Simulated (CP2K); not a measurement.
# Core excitations of trifluorosilane, part 2 of 3

Aim: the absorption lines of gas-phase trifluorosilane (Si L₂,₃ and F K edges), atom by atom, and how they depend on functional, basis and the core-level correction.

CP2K 2026.2; core excitations of trifluorosilane by linear-response TDDFT with core-valence separation.

So far. Step 2 (Relaxing the start structure): The optimisation converged. Bond lengths (Å): F1–Si2 1.583, Si2–F3 1.581, Si2–F4 1.583, Si–H 1.467. Step 4 (GW2X correction, Si L₂,₃ edge): The lowest line over the strength cut lies at 107.07 eV, against 103.25 eV (PBEh(45%), aug-pc-2).

## (5) F K edge, PBEh(45%), aug-pc-2

Level of this step: core excitations by linear-response TDDFT with core-valence separation, all-electron GAPW, PBEh(45%) (CP2K).

One atom of each bonding pattern is excited: F1 (bonded to Si), counted 3 times.

The input, run.inp:

```
&GLOBAL
  PROJECT mol
  RUN_TYPE ENERGY
  PRINT_LEVEL LOW
  PREFERRED_DIAG_LIBRARY SCALAPACK
&END GLOBAL
&FORCE_EVAL
  &DFT
    BASIS_SET_FILE_NAME EMSL_BASIS_SETS
    POTENTIAL_FILE_NAME POTENTIAL
    AUTO_BASIS RI_XAS MEDIUM
    CHARGE 0
    &MGRID
      CUTOFF 300
      REL_CUTOFF 50
      NGRIDS 5
    &END MGRID
    &QS
      METHOD GAPW
    &END QS
    &POISSON
      PERIODIC NONE
      PSOLVER WAVELET
    &END POISSON
    &SCF
      SCF_GUESS ATOMIC
      EPS_SCF 1.0E-07
      MAX_SCF 60
    &END SCF
    &XC
      &XC_FUNCTIONAL
        &HYB_GGA_XC_PBEH
          _BETA 0.45
        &END HYB_GGA_XC_PBEH
      &END XC_FUNCTIONAL
      &HF
        FRACTION 0.45
        &MEMORY
          MAX_MEMORY 3600
        &END MEMORY
      &END HF
    &END XC
    &XAS_TDP
      &DONOR_STATES
        DEFINE_EXCITED BY_INDEX
        ATOM_LIST 1
        STATE_TYPES 1s
        N_SEARCH 8
        LOCALIZE
      &END DONOR_STATES
      TAMM_DANCOFF T
      N_EXCITED 30
      GRID F 150 200
      &KERNEL
        RI_REGION 3
        &XC_FUNCTIONAL
          &HYB_GGA_XC_PBEH
            _BETA 0.45
          &END HYB_GGA_XC_PBEH
        &END XC_FUNCTIONAL
        &EXACT_EXCHANGE
          FRACTION 0.45
        &END EXACT_EXCHANGE
      &END KERNEL
    &END XAS_TDP
    &LOCALIZE
    &END LOCALIZE
  &END DFT
  &SUBSYS
    &CELL
      ABC 11 11 11
      PERIODIC NONE
    &END CELL
    &TOPOLOGY
      &CENTER_COORDINATES
      &END CENTER_COORDINATES
    &END TOPOLOGY
    &COORD
      F    -0.689438    1.346856   -0.421942
      Si    0.008347    0.002844    0.039215
      F    -0.938214   -1.196507   -0.366688
      F     1.376701   -0.174596   -0.737476
      H     0.242604    0.021402    1.486892
    &END COORD
    &KIND F
      BASIS_SET aug-pc-2
      POTENTIAL ALL
    &END KIND
    &KIND Si
      BASIS_SET aug-pc-2
      POTENTIAL ALL
    &END KIND
    &KIND H
      BASIS_SET aug-pc-2
      POTENTIAL ALL
    &END KIND
  &END SUBSYS
&END FORCE_EVAL
```

The run is started by

```sh
OMP_NUM_THREADS=2 cp2k.psmp -i run.inp -o run.out
```

Numbers of over 12 decimals in the logs are rounded to 6 here.

Log:

```text
 [... SCF ...]
 Total energy:                                              -589.602283
 [...]
  # Start of calculations for donor state of type 1s for atom   1 of kind F
    The following localized MO(s) have been associated with the donor state(s)
    based on the overlap with the components of a minimal STO basis:
                                             Spin   MO index     overlap(sum)
                                                1          3          0.99968
    The next best overlap for spin 1 is 0.00000 for MO with index    1
    Mulliken population analysis retricted to the associated MO(s) yields:
                                                  Spin  MO index     charge
                                                     1         3      1.000
    Calculations done:
    First singlet XAS excitation energy (eV):                682.972874
  !===========================================================================!
  !     End of TDDFPT driven X-rays absorption spectroscopy calculations      !
  !===========================================================================!
 ENERGY| Total FORCE_EVAL ( QS ) energy [hartree]           -589.602283
```

Run time: 61 s. Hardware: 2 threads of Arm Neoverse V1, shared host; peak memory 2.5 GiB; 1.8 min of CPU time.

211 basis functions. The leading line of an atom is its first one with 35 % of the strongest within 2.5 eV of its lowest line over the strength cut. The first lines with a strength over 0.0015, states within 0.01 eV together:

| atom | energy (eV) | states | strength, one atom |
| --- | --- | --- | --- |
| F1 (bonded to Si), 3 alike | 682.97 | 1 | 0.0083 |
|  | 683.53 | 1 | 0.0105 |
|  | 683.95 | 1 | 0.0098 |
|  | 684.41 | 1 | 0.0061 |
|  | 685.13 | 1 | 0.0038 |
|  | 686.03 | 1 | 0.0067 |
|  | 686.43 | 1 | 0.0026 |

On this uncorrected scale the thresholds (GW2X ionisation energy less its shift, from the run below) lie at F1 685.7 eV; lines above them are discretised continuum.

Broadened with Gaussians of full width 0.5 eV, alike atoms added (oscillator strength per eV; rows of zeros left out):

| E (eV) | sum |
| --- | --- |
| 682.50 | 0.004 |
| 682.75 | 0.027 |
| 683.00 | 0.049 |
| 683.25 | 0.045 |
| 683.50 | 0.066 |
| 683.75 | 0.070 |
| 684.00 | 0.064 |
| 684.25 | 0.046 |
| 684.50 | 0.034 |
| 684.75 | 0.014 |
| 685.00 | 0.019 |
| 685.25 | 0.022 |
| 685.50 | 0.017 |
| 685.75 | 0.026 |
| 686.00 | 0.043 |
| 686.25 | 0.045 |
| 686.50 | 0.041 |
| 686.75 | 0.020 |
| 687.00 | 0.006 |
| 687.25 | 0.003 |
| 687.50 | 0.010 |
| 687.75 | 0.022 |
| 688.00 | 0.017 |
| 688.25 | 0.008 |
| 688.50 | 0.012 |
| 688.75 | 0.024 |
| 689.00 | 0.022 |
| 689.25 | 0.015 |
| 689.50 | 0.006 |
| 689.75 | 0.001 |
| 690.25 | 0.004 |
| 690.50 | 0.015 |
| 690.75 | 0.019 |
| 691.00 | 0.024 |
| 691.25 | 0.023 |
| 691.50 | 0.020 |
| 691.75 | 0.013 |
| 692.00 | 0.005 |

## (6) GW2X correction, F K edge

Changed: GW2X switched on. The orbitals of the earlier run with this functional and basis are copied in, so most of the SCF is skipped.

Changes to run.inp since step 5:

```diff
@@ -25,3 +25,3 @@
     &SCF
-      SCF_GUESS ATOMIC
+      SCF_GUESS RESTART
       EPS_SCF 1.0E-07
@@ -64,2 +64,4 @@
       &END KERNEL
+      &GW2X
+      &END GW2X
     &END XAS_TDP
```

Log:

```text
 [... SCF ...]
 Total energy:                                              -589.602283
 [...]
  # Start of calculations for donor state of type 1s for atom   1 of kind F
    The following localized MO(s) have been associated with the donor state(s)
    based on the overlap with the components of a minimal STO basis:
                                             Spin   MO index     overlap(sum)
                                                1          3          0.99968
[...]
4                        0.000026
      Final GW2X shift for this donor MO (eV):   5.525659
    Calculations done:
    First singlet XAS excitation energy (eV):                688.498533
    Ionization potentials for XPS (GW2X):                    691.268411
  !===========================================================================!
  !     End of TDDFPT driven X-rays absorption spectroscopy calculations      !
  !===========================================================================!
 ENERGY| Total FORCE_EVAL ( QS ) energy [hartree]           -588.182369
```

Wall time 34 s (2 threads); peak memory 2.7 GiB; 60 s of CPU time.

The closing ENERGY line (-588.182 Ha) differs from the SCF total energy (-589.602 Ha); it is printed after the GW2X step and isn't used here.

Against PBEh(45%) in aug-pc-2, the leading line moves by +5.53 eV, to 688.50 eV.

| atom | GW2X shift (eV) | core ionisation energy (eV) | leading line (eV) | term value (eV) |
| --- | --- | --- | --- | --- |
| F1 | 5.53 | 691.27 | 688.50 | 2.77 |

## (7) Another functional, Si L₂,₃ edge

Changed: functional from PBEh(45%) to PBE0.

The input, run.inp:

```
&GLOBAL
  PROJECT mol
  RUN_TYPE ENERGY
  PRINT_LEVEL LOW
  PREFERRED_DIAG_LIBRARY SCALAPACK
&END GLOBAL
&FORCE_EVAL
  &DFT
    BASIS_SET_FILE_NAME EMSL_BASIS_SETS
    POTENTIAL_FILE_NAME POTENTIAL
    AUTO_BASIS RI_XAS MEDIUM
    CHARGE 0
    &MGRID
      CUTOFF 300
      REL_CUTOFF 50
      NGRIDS 5
    &END MGRID
    &QS
      METHOD GAPW
    &END QS
    &POISSON
      PERIODIC NONE
      PSOLVER WAVELET
    &END POISSON
    &SCF
      SCF_GUESS ATOMIC
      EPS_SCF 1.0E-07
      MAX_SCF 60
    &END SCF
    &RELATIVISTIC
      METHOD ZORA
      ZORA_TYPE MP
      TRANSFORMATION ATOM
    &END RELATIVISTIC
    &XC
      &XC_FUNCTIONAL
        &HYB_GGA_XC_PBEH
        &END HYB_GGA_XC_PBEH
      &END XC_FUNCTIONAL
      &HF
        FRACTION 0.25
        &MEMORY
          MAX_MEMORY 3600
        &END MEMORY
      &END HF
    &END XC
    &XAS_TDP
      &DONOR_STATES
        DEFINE_EXCITED BY_INDEX
        ATOM_LIST 2
        STATE_TYPES 2p
        N_SEARCH 8
        LOCALIZE
      &END DONOR_STATES
      TAMM_DANCOFF T
      N_EXCITED 16
      EXCITATIONS RCS_SINGLET
      EXCITATIONS RCS_TRIPLET
      SOC
      GRID Si 150 200
      &KERNEL
        RI_REGION 3
        &XC_FUNCTIONAL
          &HYB_GGA_XC_PBEH
          &END HYB_GGA_XC_PBEH
        &END XC_FUNCTIONAL
        &EXACT_EXCHANGE
          FRACTION 0.25
        &END EXACT_EXCHANGE
      &END KERNEL
    &END XAS_TDP
    &LOCALIZE
    &END LOCALIZE
  &END DFT
  &SUBSYS
    &CELL
      ABC 11 11 11
      PERIODIC NONE
    &END CELL
    &TOPOLOGY
      &CENTER_COORDINATES
      &END CENTER_COORDINATES
    &END TOPOLOGY
    &COORD
      F    -0.689438    1.346856   -0.421942
      Si    0.008347    0.002844    0.039215
      F    -0.938214   -1.196507   -0.366688
      F     1.376701   -0.174596   -0.737476
      H     0.242604    0.021402    1.486892
    &END COORD
    &KIND F
      BASIS_SET aug-pc-2
      POTENTIAL ALL
    &END KIND
    &KIND Si
      BASIS_SET aug-pc-2
      POTENTIAL ALL
    &END KIND
    &KIND H
      BASIS_SET aug-pc-2
      POTENTIAL ALL
    &END KIND
  &END SUBSYS
&END FORCE_EVAL
```

Log:

```text
 [... SCF ...]
 Total energy:                                              -590.796245
 [...]
  # Start of calculations for donor state of type 2p for atom   2 of kind Si
    The following localized MO(s) have been associated with the donor state(s)
    based on the overlap with the components of a minimal STO basis:
                                             Spin   MO index     overlap(sum)
                                                1          6          1.49983
[...]
1         8      1.001
    Calculations done:
    First singlet XAS excitation energy (eV):                100.608077
    First triplet XAS excitation energy (eV):                100.402276
    First SOC XAS excitation energy (eV):                    100.244940
  !===========================================================================!
  !     End of TDDFPT driven X-rays absorption spectroscopy calculations      !
  !===========================================================================!
 ENERGY| Total FORCE_EVAL ( QS ) energy [hartree]           -590.796245
```

Wall time 65 s (2 threads); peak memory 2.5 GiB.

The lowest line over the strength cut lies at 100.37 eV, against 103.25 eV (PBEh(45%), aug-pc-2).

## (8) Another functional, F K edge

Changed: functional from PBEh(45%) to BHandHLYP.

Changes to run.inp since step 5:

```diff
@@ -31,8 +31,7 @@
       &XC_FUNCTIONAL
-        &HYB_GGA_XC_PBEH
-          _BETA 0.45
-        &END HYB_GGA_XC_PBEH
+        &HYB_GGA_XC_BHANDHLYP
+        &END HYB_GGA_XC_BHANDHLYP
       &END XC_FUNCTIONAL
       &HF
-        FRACTION 0.45
+        FRACTION 0.5
         &MEMORY
@@ -56,8 +55,7 @@
         &XC_FUNCTIONAL
-          &HYB_GGA_XC_PBEH
-            _BETA 0.45
-          &END HYB_GGA_XC_PBEH
+          &HYB_GGA_XC_BHANDHLYP
+          &END HYB_GGA_XC_BHANDHLYP
         &END XC_FUNCTIONAL
         &EXACT_EXCHANGE
-          FRACTION 0.45
+          FRACTION 0.5
         &END EXACT_EXCHANGE
```

Log:

```text
 [... SCF ...]
 Total energy:                                              -589.885709
 [...]
  # Start of calculations for donor state of type 1s for atom   1 of kind F
    The following localized MO(s) have been associated with the donor state(s)
    based on the overlap with the components of a minimal STO basis:
                                             Spin   MO index     overlap(sum)
                                                1          3          0.99969
    The next best overlap for spin 1 is 0.00000 for MO with index    1
    Mulliken population analysis retricted to the associated MO(s) yields:
                                                  Spin  MO index     charge
                                                     1         3      1.000
    Calculations done:
    First singlet XAS excitation energy (eV):                685.954995
  !===========================================================================!
  !     End of TDDFPT driven X-rays absorption spectroscopy calculations      !
  !===========================================================================!
 ENERGY| Total FORCE_EVAL ( QS ) energy [hartree]           -589.885709
```

Wall time 58 s (2 threads); peak memory 2.5 GiB.

Against PBEh(45%) in aug-pc-2, the leading line moves by +2.99 eV, to 685.96 eV; the strength of F1's goes from 0.0083 to 0.0078. The next line of F1 over the strength cut lies 0.64 eV higher, against 0.56.

## (9) Another basis, Si L₂,₃ edge

Changed: basis from aug-pc-2 to aug-pc-1.

The input, run.inp:

```
&GLOBAL
  PROJECT mol
  RUN_TYPE ENERGY
  PRINT_LEVEL LOW
  PREFERRED_DIAG_LIBRARY SCALAPACK
&END GLOBAL
&FORCE_EVAL
  &DFT
    BASIS_SET_FILE_NAME EMSL_BASIS_SETS
    POTENTIAL_FILE_NAME POTENTIAL
    AUTO_BASIS RI_XAS MEDIUM
    CHARGE 0
    &MGRID
      CUTOFF 300
      REL_CUTOFF 50
      NGRIDS 5
    &END MGRID
    &QS
      METHOD GAPW
    &END QS
    &POISSON
      PERIODIC NONE
      PSOLVER WAVELET
    &END POISSON
    &SCF
      SCF_GUESS ATOMIC
      EPS_SCF 1.0E-07
      MAX_SCF 60
    &END SCF
    &RELATIVISTIC
      METHOD ZORA
      ZORA_TYPE MP
      TRANSFORMATION ATOM
    &END RELATIVISTIC
    &XC
      &XC_FUNCTIONAL
        &HYB_GGA_XC_PBEH
          _BETA 0.45
        &END HYB_GGA_XC_PBEH
      &END XC_FUNCTIONAL
      &HF
        FRACTION 0.45
        &MEMORY
          MAX_MEMORY 3600
        &END MEMORY
      &END HF
    &END XC
    &XAS_TDP
      &DONOR_STATES
        DEFINE_EXCITED BY_INDEX
        ATOM_LIST 2
        STATE_TYPES 2p
        N_SEARCH 8
        LOCALIZE
      &END DONOR_STATES
      TAMM_DANCOFF T
      N_EXCITED 16
      EXCITATIONS RCS_SINGLET
      EXCITATIONS RCS_TRIPLET
      SOC
      GRID Si 150 200
      &KERNEL
        RI_REGION 3
        &XC_FUNCTIONAL
          &HYB_GGA_XC_PBEH
            _BETA 0.45
          &END HYB_GGA_XC_PBEH
        &END XC_FUNCTIONAL
        &EXACT_EXCHANGE
          FRACTION 0.45
        &END EXACT_EXCHANGE
      &END KERNEL
    &END XAS_TDP
    &LOCALIZE
    &END LOCALIZE
  &END DFT
  &SUBSYS
    &CELL
      ABC 11 11 11
      PERIODIC NONE
    &END CELL
    &TOPOLOGY
      &CENTER_COORDINATES
      &END CENTER_COORDINATES
    &END TOPOLOGY
    &COORD
      F    -0.689438    1.346856   -0.421942
      Si    0.008347    0.002844    0.039215
      F    -0.938214   -1.196507   -0.366688
      F     1.376701   -0.174596   -0.737476
      H     0.242604    0.021402    1.486892
    &END COORD
    &KIND F
      BASIS_SET aug-pc-1
      POTENTIAL ALL
    &END KIND
    &KIND Si
      BASIS_SET aug-pc-1
      POTENTIAL ALL
    &END KIND
    &KIND H
      BASIS_SET aug-pc-1
      POTENTIAL ALL
    &END KIND
  &END SUBSYS
&END FORCE_EVAL
```

Log:

```text
 [... SCF ...]
 Total energy:                                              -590.596361
 [...]
  # Start of calculations for donor state of type 2p for atom   2 of kind Si
    The following localized MO(s) have been associated with the donor state(s)
    based on the overlap with the components of a minimal STO basis:
                                             Spin   MO index     overlap(sum)
                                                1          6          1.49278
[...]
1         8      0.999
    Calculations done:
    First singlet XAS excitation energy (eV):                104.482503
    First triplet XAS excitation energy (eV):                104.161951
    First SOC XAS excitation energy (eV):                    104.029660
  !===========================================================================!
  !     End of TDDFPT driven X-rays absorption spectroscopy calculations      !
  !===========================================================================!
 ENERGY| Total FORCE_EVAL ( QS ) energy [hartree]           -590.596361
```

Run time: 26 s. Hardware: 2 threads; peak memory 1.2 GiB; 45 s of CPU time.

The lowest line over the strength cut lies at 104.23 eV, against 103.25 eV (PBEh(45%), aug-pc-2).

| atom | energy (eV) | states | strength, one atom |
| --- | --- | --- | --- |
| Si2 (bonded to 3 F and H) | 104.23 | 1 | 0.0006 |
|  | 104.25 | 1 | 0.0009 |
|  | 104.28 | 1 | 0.0008 |
|  | 104.33 | 1 | 0.0032 |

[end of part 2 of 3]

[Banner, clock and machine lines of the logs are left out without a mark of their own.]

[Logs are printed without paths, hosts, clocks, repeated set-up lines and the standing remarks that a program may print on its own settings, such as how far it seeks lower states.]

[Hosts, paths, dates, database ids (printed as entryN), source tags and the programs' standing remarks are cut or masked in the printed files.]
